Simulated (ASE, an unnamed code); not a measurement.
# A ladder of settings on fluorite-type CaF2, an end member of the CaF2–CdF2 series (96 atoms), part 3 of 3

Aim: see how far forces, energy, pressure and gap of fluorite-type CaF2, an end member of the CaF2–CdF2 series (96 atoms) move when the settings change, and what each change costs. A setting counts as converged where the r.m.s. difference of forces stays under 1 % of the r.m.s. force.

unnamed code; Kohn-Sham DFT, PBE, PAW (set soft_2), plane waves.

The cell: 32 Ca and 64 F. The Brillouin zone is sampled at Γ only, in a cell whose shortest periodic width is 11 Å.

So far. Step 6 (Cutoff 500 eV): Forces differ from the reference by 0.35 meV/Å r.m.s., 0.046 % of their size, well within a tolerance of 1 %; the energy by -2.8 meV/atom. Step 7 (A changed input): The fault in the input: an enormous U (hamiltonian.hubbard = {"sites": [{"species": "Ca", "l": "p", "u_eff": 20.0}]}). The fix is to take out hamiltonian.hubbard.

## (9) The reference in detail (continued)

Electrostatic potential energy in the ac plane at fractional y = 0.115, with atoms of F within 0.2 Å of it. With pseudopotentials it is smooth inside the atoms' cores, unlike the true potential.

Ten even steps from '0' (-36 eV) to '9' (10 eV), each cell a mean:
```
9999999999999988899999999999999
9983259999744799998679999976899
9950028999400399982017999710289
9983259999621699982016999821389
9999999889988999998679999988999
9999998888999999999999989999999
9999998888999999999999999999999
9996479999755899984259999975799
9961028998200599960018999710179
9982149999411799984259999821389
8999899999988999999999999998999
8899999999999998899999999999998
8899999999999999999999999999998
9974489999987999997689999845899
9820059999720399960039999300499
9951279999710289971039999511699
9998999999976899998789999988999
9999999889999999999999989999999
9999999889989999999999989999999
9986689998312899996469999953699
9940049998101799971017999710179
9951159999746999983138999831489
9998899999999998999899999998999
9999999999999988899999989999999
```
Columns run along a (10.9 Å; values clipped at the 3rd and 97th percentile), rows up along c (10.9 Å). Atoms in or near the plane, at fractional coordinates: F at (0.12, 0.12), F at (0.36, 0.15), F at (0.39, 0.36), F at (0.11, 0.38), F at (0.13, 0.63), F at (0.37, 0.62), F at (0.38, 0.88), F at (0.13, 0.89), F at (0.62, 0.13), F at (0.88, 0.13), F at (0.86, 0.38), F at (0.61, 0.37), F at (0.62, 0.64), F at (0.88, 0.62) and more.

Mean Löwdin charges: Ca +1.74, F -0.77 e (they miss 0.88 % of the electrons, so they add up to more than the cell's charge).

## (10) Distances and neighbours

Bonds and neighbours are counted at the geometry of the runs.

Density 3.18 g/cm³, 13.59 Å³ an atom.

g(r), total and by pair (bins of 0.1 Å):

```
r (Å)  total   F-F  F-Ca  Ca-Ca
 1.85   0.00  0.00  0.00   0.00
 1.95   0.06  0.00  0.14   0.00
 2.05   0.16  0.00  0.35   0.00
 2.15   0.83  0.00  1.86   0.00
 2.25   2.43  0.00  5.46   0.00
 2.35   3.05  0.18  6.69   0.00
 2.45   2.90  0.67  5.86   0.00
 2.55   1.56  1.63  1.88   0.00
 2.65   1.85  3.29  0.88   0.00
 2.75   1.73  3.75  0.13   0.00
 2.85   0.97  2.19  0.00   0.00
 2.95   0.44  1.00  0.00   0.00
 3.05   0.17  0.39  0.00   0.00
 3.15   0.00  0.00  0.00   0.00
 3.25   0.00  0.00  0.00   0.00
 3.35   0.00  0.00  0.00   0.00
 3.45   0.02  0.04  0.00   0.00
 3.55   0.18  0.40  0.00   0.00
 3.65   0.77  1.25  0.00   1.97
 3.75   2.08  2.99  0.00   6.75
 3.85   2.34  3.25  0.00   8.04
 3.95   2.02  2.96  0.00   6.39
 4.05   1.10  1.79  0.00   2.73
 4.15   0.21  0.39  0.03   0.23
 4.25   0.21  0.00  0.47   0.00
 4.35   1.00  0.03  2.22   0.00
 4.45   2.40  0.13  5.26   0.00
 4.55   2.85  0.76  5.66   0.00
 4.65   2.43  1.52  3.95   0.00
 4.75   1.23  1.73  1.04   0.00
 4.85   0.67  1.19  0.33   0.00
 4.95   0.15  0.31  0.02   0.00
 5.05   0.05  0.12  0.00   0.00
 5.15   0.07  0.12  0.00   0.15
 5.25   0.21  0.40  0.00   0.29
 5.35   0.40  0.51  0.00   1.55
 5.45   0.71  1.07  0.02   2.05
 5.55   0.54  0.71  0.02   1.98
 5.65   0.27  0.30  0.22   0.32
 5.75   0.59  0.26  1.03   0.18
 5.85   1.29  0.61  2.29   0.00
 5.95   2.32  1.63  3.59   0.00
 6.05   2.31  2.66  2.54   0.00
 6.15   1.81  2.96  1.10   0.00
```

Bonds by pair of elements; cutoffs follow the first minimum of g(r), held within bounds set by covalent radii, and pairs that aren't listed don't count as bonded:

```
pair A-B  cutoff (Å)  bonds  mean length (Å)  spread (Å)  shortest (Å)  B about A  A about B
    F-Ca        3.08    256             2.37        0.13          1.94          4          8
```

How many atoms have how many bonded neighbours:

```
element  mean   4   8
     Ca     8   0  32
      F     4  64   0
```

Bond angles (no mean is given where the spread exceeds 20°):

```
  angle  count  mean (°)  spread (°)
 F-Ca-F    896         -           -
Ca-F-Ca    384       109         4.5
```

For some of the pairs, g(r) has its first main peak near 2.73 Å (F-F), 2.36 Å (F-Ca) and 3.87 Å (Ca-Ca). By these cutoffs all Ca atoms have 8 and all F atoms have 4 bonded neighbours.

A closer look about Ca28, which bears the longest force: 13 atoms, nearest first, numbered in the order of the input, with positions taken from that point.

```
atom      x      y      z  distance (Å)  bonds  Löwdin charge (e)     Fx     Fy  Fz (eV/Å)
Ca28   0.00   0.00   0.00          0.00      8               1.75  -2.66   1.78      -2.30
 F36   1.15  -1.02   1.18          1.94      4              -0.76   1.88  -2.57       1.84
 F29   1.24   1.44   1.06          2.17      4              -0.77   0.29   0.76       0.70
 F80  -1.50  -1.17   1.30          2.30      4              -0.76   0.74  -0.96      -0.54
 F26   1.36  -1.26  -1.49          2.38      4              -0.77  -0.69   0.47      -0.28
 F75  -1.57   1.31   1.26          2.40      4              -0.77   1.33   1.39      -0.96
 F78  -1.56  -1.30  -1.40          2.47      4              -0.77   0.41   0.00      -0.56
 F33   1.25   1.61  -1.61          2.60      4              -0.77   0.31  -0.72      -0.03
 F83  -1.47   1.49  -1.64          2.66      4              -0.77  -0.51  -0.08       0.43
Ca31   2.57  -2.58  -0.16          3.65      8               1.74   0.54  -0.68       0.42
Ca46   2.67   0.15   2.55          3.69      8               1.74  -0.49  -0.10       0.61
Ca37  -0.07  -2.72   2.52          3.71      8               1.74  -0.10   0.85       0.51
Ca94  -2.79   0.10   2.51          3.75      8               1.75  -0.44  -0.13       0.91
```

The column of bonds counts only the pairs F-Ca within 3.08 Å; other neighbours, such as metal atoms beside each other in a compound, aren't counted, and periodic images can show an atom twice.

## (11) Results

* free energy per atom: -1146.5219 eV/atom
* density: 3.181 g/cm³
* pressure: 4.79 GPa
* r.m.s. force component: 0.7614 eV/Å
* gap (highest filled to lowest empty level): 6.343 eV
* wall time of the 6 DFT runs: 3.7 min

In words: Tightening the reference moves its forces by 0.046 % with a cutoff of 500 eV and 0.0013 % with the preset high at the same cutoff, within the tolerance. No finished run tests a denser k-mesh on its own, so convergence there is open. Of the other numerical variants, support functions medium (0.074 %) stays within 1 % of the reference. The change to functional revPBE moves the forces by 19 meV/Å r.m.s. (2.5 %). At 96 atoms the run with support functions medium takes roughly 7.7 times the time of plane waves (whose run also made extra analyses, so the like-for-like ratio is larger), in 13 SCF cycles against 8. In energy the support functions at preset levels lie below plane waves at 420 eV. Their grid holds more waves than that cutoff, so part of the difference is likely the reference's own basis error.

Between filled and empty levels lie 6.34 eV at Γ alone; the mesh holds the band edges only if they fold onto it, so the gap at this level can be narrower or closed, while semilocal functionals tend to narrow gaps against experiment. Counting bonds as in the table, all Ca atoms have 8 and all F atoms have 4 bonded neighbours.

Caveats: The geometry was built by rule, was displaced at random and isn't relaxed at this level: its force components are 0.76 eV/Å r.m.s. The pressure of 4.8 GPa belongs to a cell and atoms that aren't relaxed at this level.

Wall times in the study that this comes from, which may hold more runs than are used here (CaF2, 96 atoms), on shared hosts:

| program | run | level | k-mesh | cutoff | hardware | runs | wall time |
| --- | --- | --- | --- | --- | --- | --- | --- |
| ASE | building the cell | – | – | – | 1 thread of Intel Xeon at 2.80GHz (Skylake/Cascade Lake) | 1 | 1.7 s |
| unnamed code | SCF and DOS | PBE | 1×1×1 | 420 eV | 8 threads of Arm Neoverse V1 | 2 | 17 to 20 s each |
| unnamed code | SCF and DOS | revPBE | 1×1×1 | 420 eV | 8 threads of Arm Neoverse V1 | 1 | 17 s |
| unnamed code | SCF and DOS | PBE, medium-accuracy support functions | 1×1×1 | 631 eV | 8 threads of Arm Neoverse V1 | 1 | 2.2 min |
| unnamed code | SCF and DOS | PBE | 1×1×1 | 500 eV | 8 threads of Arm Neoverse V1 | 1 | 19 s |
| unnamed code | SCF (altered settings) | PBE+U | 1×1×1 | 420 eV | 8 threads of Arm Neoverse V1 | 1 | 17 s |

[Logs are printed without paths, hosts, clocks, repeated set-up lines and the standing remarks that a program may print on its own settings, such as how far it seeks lower states.]

[Hosts, paths, dates, database ids (printed as entryN), source tags and the programs' standing remarks are cut or masked in the printed files.]
